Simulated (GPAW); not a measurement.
# Conductance along a series: tolane-4,4'-dithiol between two Al chains, part 2 of 3

Aim: how the conductance and the thermopower change along a series of junctions, tolane-4,4'-dithiol between two Al chains.

GPAW 26.7.0; GPAW LCAO, PAW setups; Landauer transmission from Green's functions with principal layers (ASE), zero bias.

So far, conductance (G₀): step 2 (junction, box 9.6 × 9.5 Å, bond direction share 0) 4.4e-4; step 3 (bond direction share 0.25) 3.4e-4. Also open channels of the lead at the Fermi level (one spin): step 2 2.

## 4. Member of the series, box 11.6 × 12.6 Å: share of the anchor's own bond direction = 0.5

System of this step: tolane-4,4'-dithiol between two Al chains. The cell holds 36 atoms: 12 Al, 2 S, 8 H and 14 C. Its edges and angles: a = 11.576 Å, b = 12.562 Å, c = 43.058 Å, α = 90.0°, β = 90.0°, γ = 90.0°. Regions: left lead, 6 atoms (6 Al); channel, 24 atoms (2 S, 8 H and 14 C); right lead, 6 atoms (6 Al). Vacuum lies along a and b. The structure is stacked along c, and the current runs across the ab planes.

The input, run.py:

```python
import json
import numpy as np
from ase import Atoms
from ase.transport.calculators import TransportCalculator
from gpaw import GPAW, FermiDirac
from gpaw.lcao.tools import get_lcao_hamiltonian
from scipy.linalg import eigh

# The junction with lead layers at both ends, along the third cell vector
device = Atoms(
    ['Al', 'Al', 'Al', 'Al', 'Al', 'Al', 'S', 'H', 'C', 'H', 'C', 'C', 'C', 'C', 'H', 'C', 'H', 'C', 'C', 'C', 'H', 'H', 'C', 'C', 'C', 'C', 'H', 'H', 'C', 'S', 'Al', 'Al', 'Al', 'Al', 'Al', 'Al'],
    positions=[
        [5.78797, 6.28084, 1.20000],
        [5.78797, 6.28084, 3.60000],
        [5.78797, 6.28084, 6.00000],
        [5.78797, 6.28084, 8.40000],
        [5.78797, 6.28084, 10.80000],
        [5.78797, 6.28084, 13.20000],
        [5.06839, 5.19075, 14.97029],
        [7.40071, 5.74668, 16.64382],
        [5.29968, 5.22916, 16.73359],
        [3.25000, 4.69274, 17.16928],
        [6.54899, 5.53026, 17.28375],
        [4.22679, 4.93729, 17.58044],
        [6.72089, 5.54994, 18.67146],
        [4.39784, 4.95699, 18.96800],
        [7.69788, 5.78559, 19.08723],
        [5.64504, 5.26456, 19.51436],
        [3.55363, 4.72937, 19.61469],
        [5.82123, 5.28440, 20.93320],
        [5.96974, 5.30094, 22.12526],
        [6.14687, 5.32036, 23.54398],
        [6.75513, 3.25000, 23.66302],
        [5.58798, 7.39715, 23.75049],
        [6.56252, 4.16804, 24.21334],
        [5.90741, 6.49280, 24.26330],
        [6.73630, 4.18820, 25.60055],
        [6.08115, 6.51212, 25.65078],
        [7.06353, 3.28348, 26.10788],
        [5.89797, 7.43670, 26.19243],
        [6.49111, 5.35812, 26.32479],
        [6.72547, 5.37075, 28.08803],
        [5.78797, 6.28084, 29.85802],
        [5.78797, 6.28084, 32.25802],
        [5.78797, 6.28084, 34.65802],
        [5.78797, 6.28084, 37.05802],
        [5.78797, 6.28084, 39.45802],
        [5.78797, 6.28084, 41.85802]],
    cell=[[11.57595, 0.0, 0.0], [0.0, 12.56167, 0.0], [0.0, 0.0, 43.05802]],
    pbc=True)

# One principal layer of the lead: the first 4 atoms of the device
lead = Atoms(
    ['Al', 'Al', 'Al', 'Al'],
    positions=[
        [5.78797, 6.28084, 1.20000],
        [5.78797, 6.28084, 3.60000],
        [5.78797, 6.28084, 6.00000],
        [5.78797, 6.28084, 8.40000]],
    cell=[[11.57595, 0.0, 0.0], [0.0, 12.56167, 0.0], [0.0, 0.0, 9.6]],
    pbc=True)

settings = dict(mode='lcao', basis='dzp', xc='PBE', h=0.2,
                occupations=FermiDirac(0.1), maxiter=250,
                mixer=dict(beta=0.1, nmaxold=8, weight=100.0),
                convergence=dict(density=0.0001))
energies = np.arange(-2, 2 + 1e-9, 0.05)
eta = 0.0001
n1, n2 = 1, 1
# k and -k transmit alike, so half of the mesh across the current serves
mesh = [(i, j) for i in range(n1) for j in range(n2) if (i, j) <= (-i % n1, -j % n2)]
weights = np.array([1 if (i, j) == (-i % n1, -j % n2) else 2 for i, j in mesh]) / (n1 * n2)

# [... helper functions left out ...]
fermi_lead = ground_state(lead, (1, 1, 12), 'lead.txt')
fermi_device = ground_state(device, (1, 1, 2), 'device.txt')
# [... loop over the mesh left out, but for ...]
        # Shift the lead onto the potential of the device's first layer
        shift = ((H[:, 0, 0] - H0[:, 0, 0]) / S0[0, 0]).real.mean()
# [...]
kT = 8.617333e-5 * 77
bias = [0.1, 0.2, 0.5, 1.0, 1.5, 2.0]
# [... integrals and printing left out ...]
```

Started as:

```sh
> OMP_NUM_THREADS=1 OPENBLAS_NUM_THREADS=1 python run.py
```

The log of the run:

```text
basis functions: device 404, principal layer 52
Fermi level: lead -3.5943 eV, device -3.3213 eV; lead shifted by -0.0046 eV
largest coupling past the next layer 1.49e-15 eV, largest misfit of the first layer 0.040 eV
  E-E_F (eV)   T (one spin)  channels
    -2.000    1.4152e-04    1.0000
    -1.950    7.9780e-04    1.0000
    -1.900    1.3910e-02    1.0000
[...]
1.950    7.3085e-02    3.0000
     2.000    4.9417e-02    3.0000
conductance at 77 K: 0.00016064 G0 a cell; thermopower -3.493 uV/K
current from the zero-bias T(E) at 0.1 V: 0.0012404 uA
current from the zero-bias T(E) at 0.2 V: 0.0024613 uA
current from the zero-bias T(E) at 0.5 V: 0.0060047 uA
current from the zero-bias T(E) at 1.0 V: 0.014032 uA
current from the zero-bias T(E) at 1.5 V: 0.026391 uA
current from the zero-bias T(E) at 2.0 V: 0.031748 uA
```

It took 2.9 min on 1 thread of Arm Neoverse V1, shared host; peak memory 2.1 GiB.

The conductance, 1.6e-4 G₀, lies 53 % below that of the member before.

## 5. Junction, box 12.3 × 13.4 Å: share of the anchor's own bond direction = 0.75

System of this step: tolane-4,4'-dithiol between two Al chains. The cell holds 36 atoms: 12 Al, 2 S, 8 H and 14 C. Its edges and angles: a = 12.251 Å, b = 13.401 Å, c = 41.746 Å, α = 90.0°, β = 90.0°, γ = 90.0°. Regions: left lead, 6 atoms (6 Al); channel, 24 atoms (2 S, 8 H and 14 C); right lead, 6 atoms (6 Al). Vacuum lies along a and b. The structure is stacked along c, and the current runs across the ab planes.

The input, run.py:

```python
import json
import numpy as np
from ase import Atoms
from ase.transport.calculators import TransportCalculator
from gpaw import GPAW, FermiDirac
from gpaw.lcao.tools import get_lcao_hamiltonian
from scipy.linalg import eigh

# The junction with lead layers at both ends, along the third cell vector
device = Atoms(
    ['Al', 'Al', 'Al', 'Al', 'Al', 'Al', 'S', 'H', 'C', 'C', 'H', 'C', 'C', 'H', 'C', 'C', 'H', 'C', 'C', 'C', 'H', 'H', 'C', 'C', 'C', 'C', 'H', 'H', 'C', 'S', 'Al', 'Al', 'Al', 'Al', 'Al', 'Al'],
    positions=[
        [6.12527, 6.70043, 1.20000],
        [6.12527, 6.70043, 3.60000],
        [6.12527, 6.70043, 6.00000],
        [6.12527, 6.70043, 8.40000],
        [6.12527, 6.70043, 10.80000],
        [6.12527, 6.70043, 13.20000],
        [4.95353, 5.25972, 14.37957],
        [7.41435, 5.68262, 15.90109],
        [5.29635, 5.28990, 16.12479],
        [6.59305, 5.51867, 16.59417],
        [3.25000, 4.87638, 16.69066],
        [4.26320, 5.06430, 17.03865],
        [6.85214, 5.53250, 17.96835],
        [7.86530, 5.71154, 18.32099],
        [4.52143, 5.07820, 18.41272],
        [5.81617, 5.31354, 18.87841],
        [3.70738, 4.90265, 19.11216],
        [6.08148, 5.32737, 20.28338],
        [6.30486, 5.33883, 21.46377],
        [6.57108, 5.35218, 22.86857],
        [7.06336, 3.25000, 22.96356],
        [6.14870, 7.45889, 23.09538],
        [6.95956, 4.17948, 23.51858],
        [6.44606, 6.53891, 23.59344],
        [7.22052, 4.19368, 24.89213],
        [6.70693, 6.55227, 24.96728],
        [7.52527, 3.27285, 25.38424],
        [6.61238, 7.48770, 25.51300],
        [7.08993, 5.37823, 25.62229],
        [7.43429, 5.38252, 27.36742],
        [6.12527, 6.70043, 28.54622],
        [6.12527, 6.70043, 30.94622],
        [6.12527, 6.70043, 33.34622],
        [6.12527, 6.70043, 35.74622],
        [6.12527, 6.70043, 38.14622],
        [6.12527, 6.70043, 40.54622]],
    cell=[[12.25053, 0.0, 0.0], [0.0, 13.40086, 0.0], [0.0, 0.0, 41.74622]],
    pbc=True)

# One principal layer of the lead: the first 4 atoms of the device
lead = Atoms(
    ['Al', 'Al', 'Al', 'Al'],
    positions=[
        [6.12527, 6.70043, 1.20000],
        [6.12527, 6.70043, 3.60000],
        [6.12527, 6.70043, 6.00000],
        [6.12527, 6.70043, 8.40000]],
    cell=[[12.25053, 0.0, 0.0], [0.0, 13.40086, 0.0], [0.0, 0.0, 9.6]],
    pbc=True)

settings = dict(mode='lcao', basis='dzp', xc='PBE', h=0.2,
                occupations=FermiDirac(0.1), maxiter=250,
                mixer=dict(beta=0.1, nmaxold=8, weight=100.0),
                convergence=dict(density=0.0001))
energies = np.arange(-2, 2 + 1e-9, 0.05)
eta = 0.0001
n1, n2 = 1, 1
# k and -k transmit alike, so half of the mesh across the current serves
mesh = [(i, j) for i in range(n1) for j in range(n2) if (i, j) <= (-i % n1, -j % n2)]
weights = np.array([1 if (i, j) == (-i % n1, -j % n2) else 2 for i, j in mesh]) / (n1 * n2)

# [... helper functions left out ...]
fermi_lead = ground_state(lead, (1, 1, 12), 'lead.txt')
fermi_device = ground_state(device, (1, 1, 2), 'device.txt')
# [... loop over the mesh left out, but for ...]
        # Shift the lead onto the potential of the device's first layer
        shift = ((H[:, 0, 0] - H0[:, 0, 0]) / S0[0, 0]).real.mean()
# [...]
kT = 8.617333e-5 * 77
bias = [0.1, 0.2, 0.5, 1.0, 1.5, 2.0]
# [... integrals and printing left out ...]
```

The log of the run:

```text
basis functions: device 404, principal layer 52
Fermi level: lead -3.6611 eV, device -3.4973 eV; lead shifted by 0.0046 eV
largest coupling past the next layer 1.12e-15 eV, largest misfit of the first layer 0.038 eV
  E-E_F (eV)   T (one spin)  channels
    -2.000    3.9704e-06    1.0000
    -1.950    3.4180e-06    1.0000
    -1.900    3.3699e-06    1.0000
[...]
1.950    1.1455e-03    3.0000
     2.000    1.6590e-03    3.0000
conductance at 77 K: 3.2069e-05 G0 a cell; thermopower 13.01 uV/K
current from the zero-bias T(E) at 0.1 V: 0.00025019 uA
current from the zero-bias T(E) at 0.2 V: 0.00050918 uA
current from the zero-bias T(E) at 0.5 V: 0.0012073 uA
current from the zero-bias T(E) at 1.0 V: 0.001441 uA
current from the zero-bias T(E) at 1.5 V: 0.0014925 uA
current from the zero-bias T(E) at 2.0 V: 0.0017777 uA
```

Elapsed: 3 min, on 1 thread; peak memory 2.3 GiB.

One spin. Table of transmission, zone mean by energy, zero at the Fermi level:

```csv
energy (eV),"transmission, zone mean"
-2.00,4.0e-6
-1.85,3.9e-6
-1.70,1.9e-5
-1.60,2.0e-4
-1.45,0.115
-1.30,3.9e-6
-1.15,0
-1.05,0
-0.90,0
-0.75,0
-0.60,0
-0.50,0
-0.35,1.4e-5
-0.20,5.3e-5
-0.05,4.4e-5
0.00,3.2e-5
0.05,2.2e-5
0.20,5.3e-6
0.35,1.1e-6
0.50,1.2e-6
0.60,2.2e-6
0.75,4.8e-6
0.90,1.1e-5
1.05,4.6e-5
1.15,6.3e-5
1.30,9.4e-5
1.45,1.4e-4
1.60,2.3e-4
1.70,3.2e-4
1.85,6.3e-4
2.00,0.00166
```

The conductance, 3.2e-5 G₀, lies a factor of 5.0 below that of the member before.

## 6. Junction, box 12.6 × 13.7 Å: share of the anchor's own bond direction = 1

The cell differs from the one that the last finished run ended in (a 12.251 → 12.591 Å, b 13.401 → 13.680 Å, c 41.746 → 40.535 Å).

The input, run.py:

```python
import json
import numpy as np
from ase import Atoms
from ase.transport.calculators import TransportCalculator
from gpaw import GPAW, FermiDirac
from gpaw.lcao.tools import get_lcao_hamiltonian
from scipy.linalg import eigh

# The junction with lead layers at both ends, along the third cell vector
device = Atoms(
    ['Al', 'Al', 'Al', 'Al', 'Al', 'Al', 'S', 'H', 'C', 'C', 'H', 'C', 'C', 'H', 'C', 'C', 'H', 'C', 'C', 'C', 'H', 'H', 'C', 'C', 'C', 'C', 'H', 'H', 'C', 'S', 'Al', 'Al', 'Al', 'Al', 'Al', 'Al'],
    positions=[
        [6.29569, 6.84014, 1.20000],
        [6.29569, 6.84014, 3.60000],
        [6.29569, 6.84014, 6.00000],
        [6.29569, 6.84014, 8.40000],
        [6.29569, 6.84014, 10.80000],
        [6.29569, 6.84014, 13.20000],
        [4.87504, 5.28003, 13.82276],
        [7.39483, 5.66825, 15.25434],
        [5.28063, 5.30732, 15.55451],
        [6.59658, 5.51739, 15.97671],
        [3.25000, 4.92495, 16.19411],
        [4.27769, 5.09824, 16.50521],
        [6.90496, 5.52910, 17.34069],
        [7.93266, 5.69352, 17.65646],
        [4.58522, 5.11003, 17.86912],
        [5.89917, 5.32669, 18.28769],
        [3.79427, 4.94747, 18.59760],
        [6.21488, 5.33835, 19.68222],
        [6.48059, 5.34797, 20.85381],
        [6.79719, 5.35914, 22.24815],
        [7.26139, 3.25000, 22.32920],
        [6.41444, 7.47218, 22.48619],
        [7.19133, 4.18162, 22.88591],
        [6.71582, 6.54850, 22.97491],
        [7.50157, 4.19366, 24.24920],
        [7.02597, 6.55972, 24.33849],
        [7.81011, 3.26903, 24.73172],
        [6.96490, 7.49713, 24.88557],
        [7.41480, 5.38095, 24.98145],
        [7.82154, 5.38231, 26.71311],
        [6.29569, 6.84014, 27.33481],
        [6.29569, 6.84014, 29.73481],
        [6.29569, 6.84014, 32.13481],
        [6.29569, 6.84014, 34.53481],
        [6.29569, 6.84014, 36.93481],
        [6.29569, 6.84014, 39.33481]],
    cell=[[12.59138, 0.0, 0.0], [0.0, 13.68027, 0.0], [0.0, 0.0, 40.53481]],
    pbc=True)

# One principal layer of the lead: the first 4 atoms of the device
lead = Atoms(
    ['Al', 'Al', 'Al', 'Al'],
    positions=[
        [6.29569, 6.84014, 1.20000],
        [6.29569, 6.84014, 3.60000],
        [6.29569, 6.84014, 6.00000],
        [6.29569, 6.84014, 8.40000]],
    cell=[[12.59138, 0.0, 0.0], [0.0, 13.68027, 0.0], [0.0, 0.0, 9.6]],
    pbc=True)

settings = dict(mode='lcao', basis='dzp', xc='PBE', h=0.2,
                occupations=FermiDirac(0.1), maxiter=250,
                mixer=dict(beta=0.1, nmaxold=8, weight=100.0),
                convergence=dict(density=0.0001))
energies = np.arange(-2, 2 + 1e-9, 0.05)
eta = 0.0001
n1, n2 = 1, 1
# k and -k transmit alike, so half of the mesh across the current serves
mesh = [(i, j) for i in range(n1) for j in range(n2) if (i, j) <= (-i % n1, -j % n2)]
weights = np.array([1 if (i, j) == (-i % n1, -j % n2) else 2 for i, j in mesh]) / (n1 * n2)

# [... helper functions left out ...]
fermi_lead = ground_state(lead, (1, 1, 12), 'lead.txt')
fermi_device = ground_state(device, (1, 1, 2), 'device.txt')
# [... loop over the mesh left out, but for ...]
        # Shift the lead onto the potential of the device's first layer
        shift = ((H[:, 0, 0] - H0[:, 0, 0]) / S0[0, 0]).real.mean()
# [...]
kT = 8.617333e-5 * 77
bias = [0.1, 0.2, 0.5, 1.0, 1.5, 2.0]
# [... integrals and printing left out ...]
```

The log of the run:

```text
basis functions: device 404, principal layer 52
Fermi level: lead -3.6854 eV, device -3.5436 eV; lead shifted by 0.0111 eV
largest coupling past the next layer 1.29e-15 eV, largest misfit of the first layer 0.039 eV
  E-E_F (eV)   T (one spin)  channels
    -2.000    5.6971e-05    1.0000
    -1.950    3.3391e-05    1.0000
    -1.900    1.9776e-05    1.0000
[...]
1.950    5.0811e-04    3.0000
     2.000    6.1678e-04    3.0000
conductance at 77 K: 0.00097142 G0 a cell; thermopower 18.92 uV/K
current from the zero-bias T(E) at 0.1 V: 0.007872 uA
current from the zero-bias T(E) at 0.2 V: 0.017618 uA
current from the zero-bias T(E) at 0.5 V: 0.04558 uA
current from the zero-bias T(E) at 1.0 V: 0.049909 uA
current from the zero-bias T(E) at 1.5 V: 0.050374 uA
current from the zero-bias T(E) at 2.0 V: 0.050765 uA
```

Wall time 2.8 min (1 thread); peak memory 2.4 GiB.

The conductance, 9.7e-4 G₀, lies a factor of 30 above that of the member before.

## 7. Comparing the runs

Times are for 1 thread of Arm Neoverse V1, shared host. Results by setting:

```csv
no.,bond direction share,conductance (G₀),time,memory (GiB)
1,0,4.42e-4,2.8 min,1.6
2,0.25,3.40e-4,3.1 min,1.9
3,0.5,1.61e-4,2.9 min,2.1
4,0.75,3.21e-5,3 min,2.3
5,1,9.71e-4,2.8 min,2.4
```

The runs together. Table of transmission, zone mean by energy, zero at the Fermi level:

```csv
energy (eV),0,0.25,0.5,0.75,1
-2.000,3.5e-8,1.4e-4,1.4e-4,4.0e-6,5.7e-5
-1.900,2.4e-8,0.863,0.0139,3.4e-6,2.0e-5
-1.850,1.6e-8,0.00173,0.540,3.9e-6,1.2e-5
-1.800,1.1e-6,1.2e-4,0.00944,5.5e-6,7.4e-6
-1.600,7.3e-9,1.3e-6,2.2e-5,2.0e-4,4.3e-6
-1.450,3.0e-9,1.7e-7,2.6e-6,0.115,4.6e-5
-1.400,1.8e-9,8.0e-8,1.3e-6,0.00119,2.2e-4
-1.200,0,0,0,0,0
-1.000,0,0,0,0,0
-0.800,0,0,0,0,0
-0.600,0,0,0,0,0
-0.400,4.7e-5,6.1e-5,4.5e-6,1.0e-11,1.5e-11
-0.200,3.2e-4,2.4e-4,8.1e-5,5.3e-5,0.00200
0.000,4.4e-4,3.4e-4,1.6e-4,3.2e-5,9.6e-4
0.200,3.4e-4,2.9e-4,2.2e-4,5.3e-6,1.7e-4
0.400,2.7e-4,1.9e-4,4.1e-4,8.5e-7,5.2e-5
0.600,2.8e-4,2.0e-4,7.3e-4,2.2e-6,2.5e-5
0.800,3.6e-4,2.6e-4,3.6e-4,6.2e-6,1.6e-5
1.000,5.5e-4,4.7e-4,2.4e-4,3.8e-5,4.7e-5
1.200,9.6e-4,9.1e-4,3.8e-4,7.2e-5,9.0e-5
1.400,0.00209,0.00222,7.5e-4,1.2e-4,1.3e-4
1.600,0.00684,0.00933,0.00230,2.3e-4,2.0e-4
1.800,0.0365,0.0525,0.0183,4.9e-4,3.2e-4
1.900,0.0492,0.0364,0.0634,8.3e-4,4.3e-4
2.000,0.0282,0.0142,0.0494,0.00166,6.2e-4
```

The runs together. The open channels, zone mean by energy, zero at the Fermi level:

```csv
energy (eV),0 = 0.25 = 0.5,0.75 = 1
-2.000,1,1
-1.800,1,1
-1.600,1,1
-1.400,1,1
-1.200,0,0
-1.000,0,0
-0.800,0,0
-0.600,0,0
-0.400,2,0
-0.200,2,2
0.000,2,2
0.200,2,2
0.400,2,2
0.600,2,2
0.800,2,2
1.000,3,3
1.200,3,3
1.400,3,3
1.600,3,3
1.800,3,3
2.000,3,3
```

[end of part 2 of 3]

[Logs are printed without paths, hosts, clocks, repeated set-up lines and the standing remarks that a program may print on its own settings, such as how far it seeks lower states.]

[Hosts, paths, dates, database ids (printed as entryN), source tags and the programs' standing remarks are cut or masked in the printed files.]
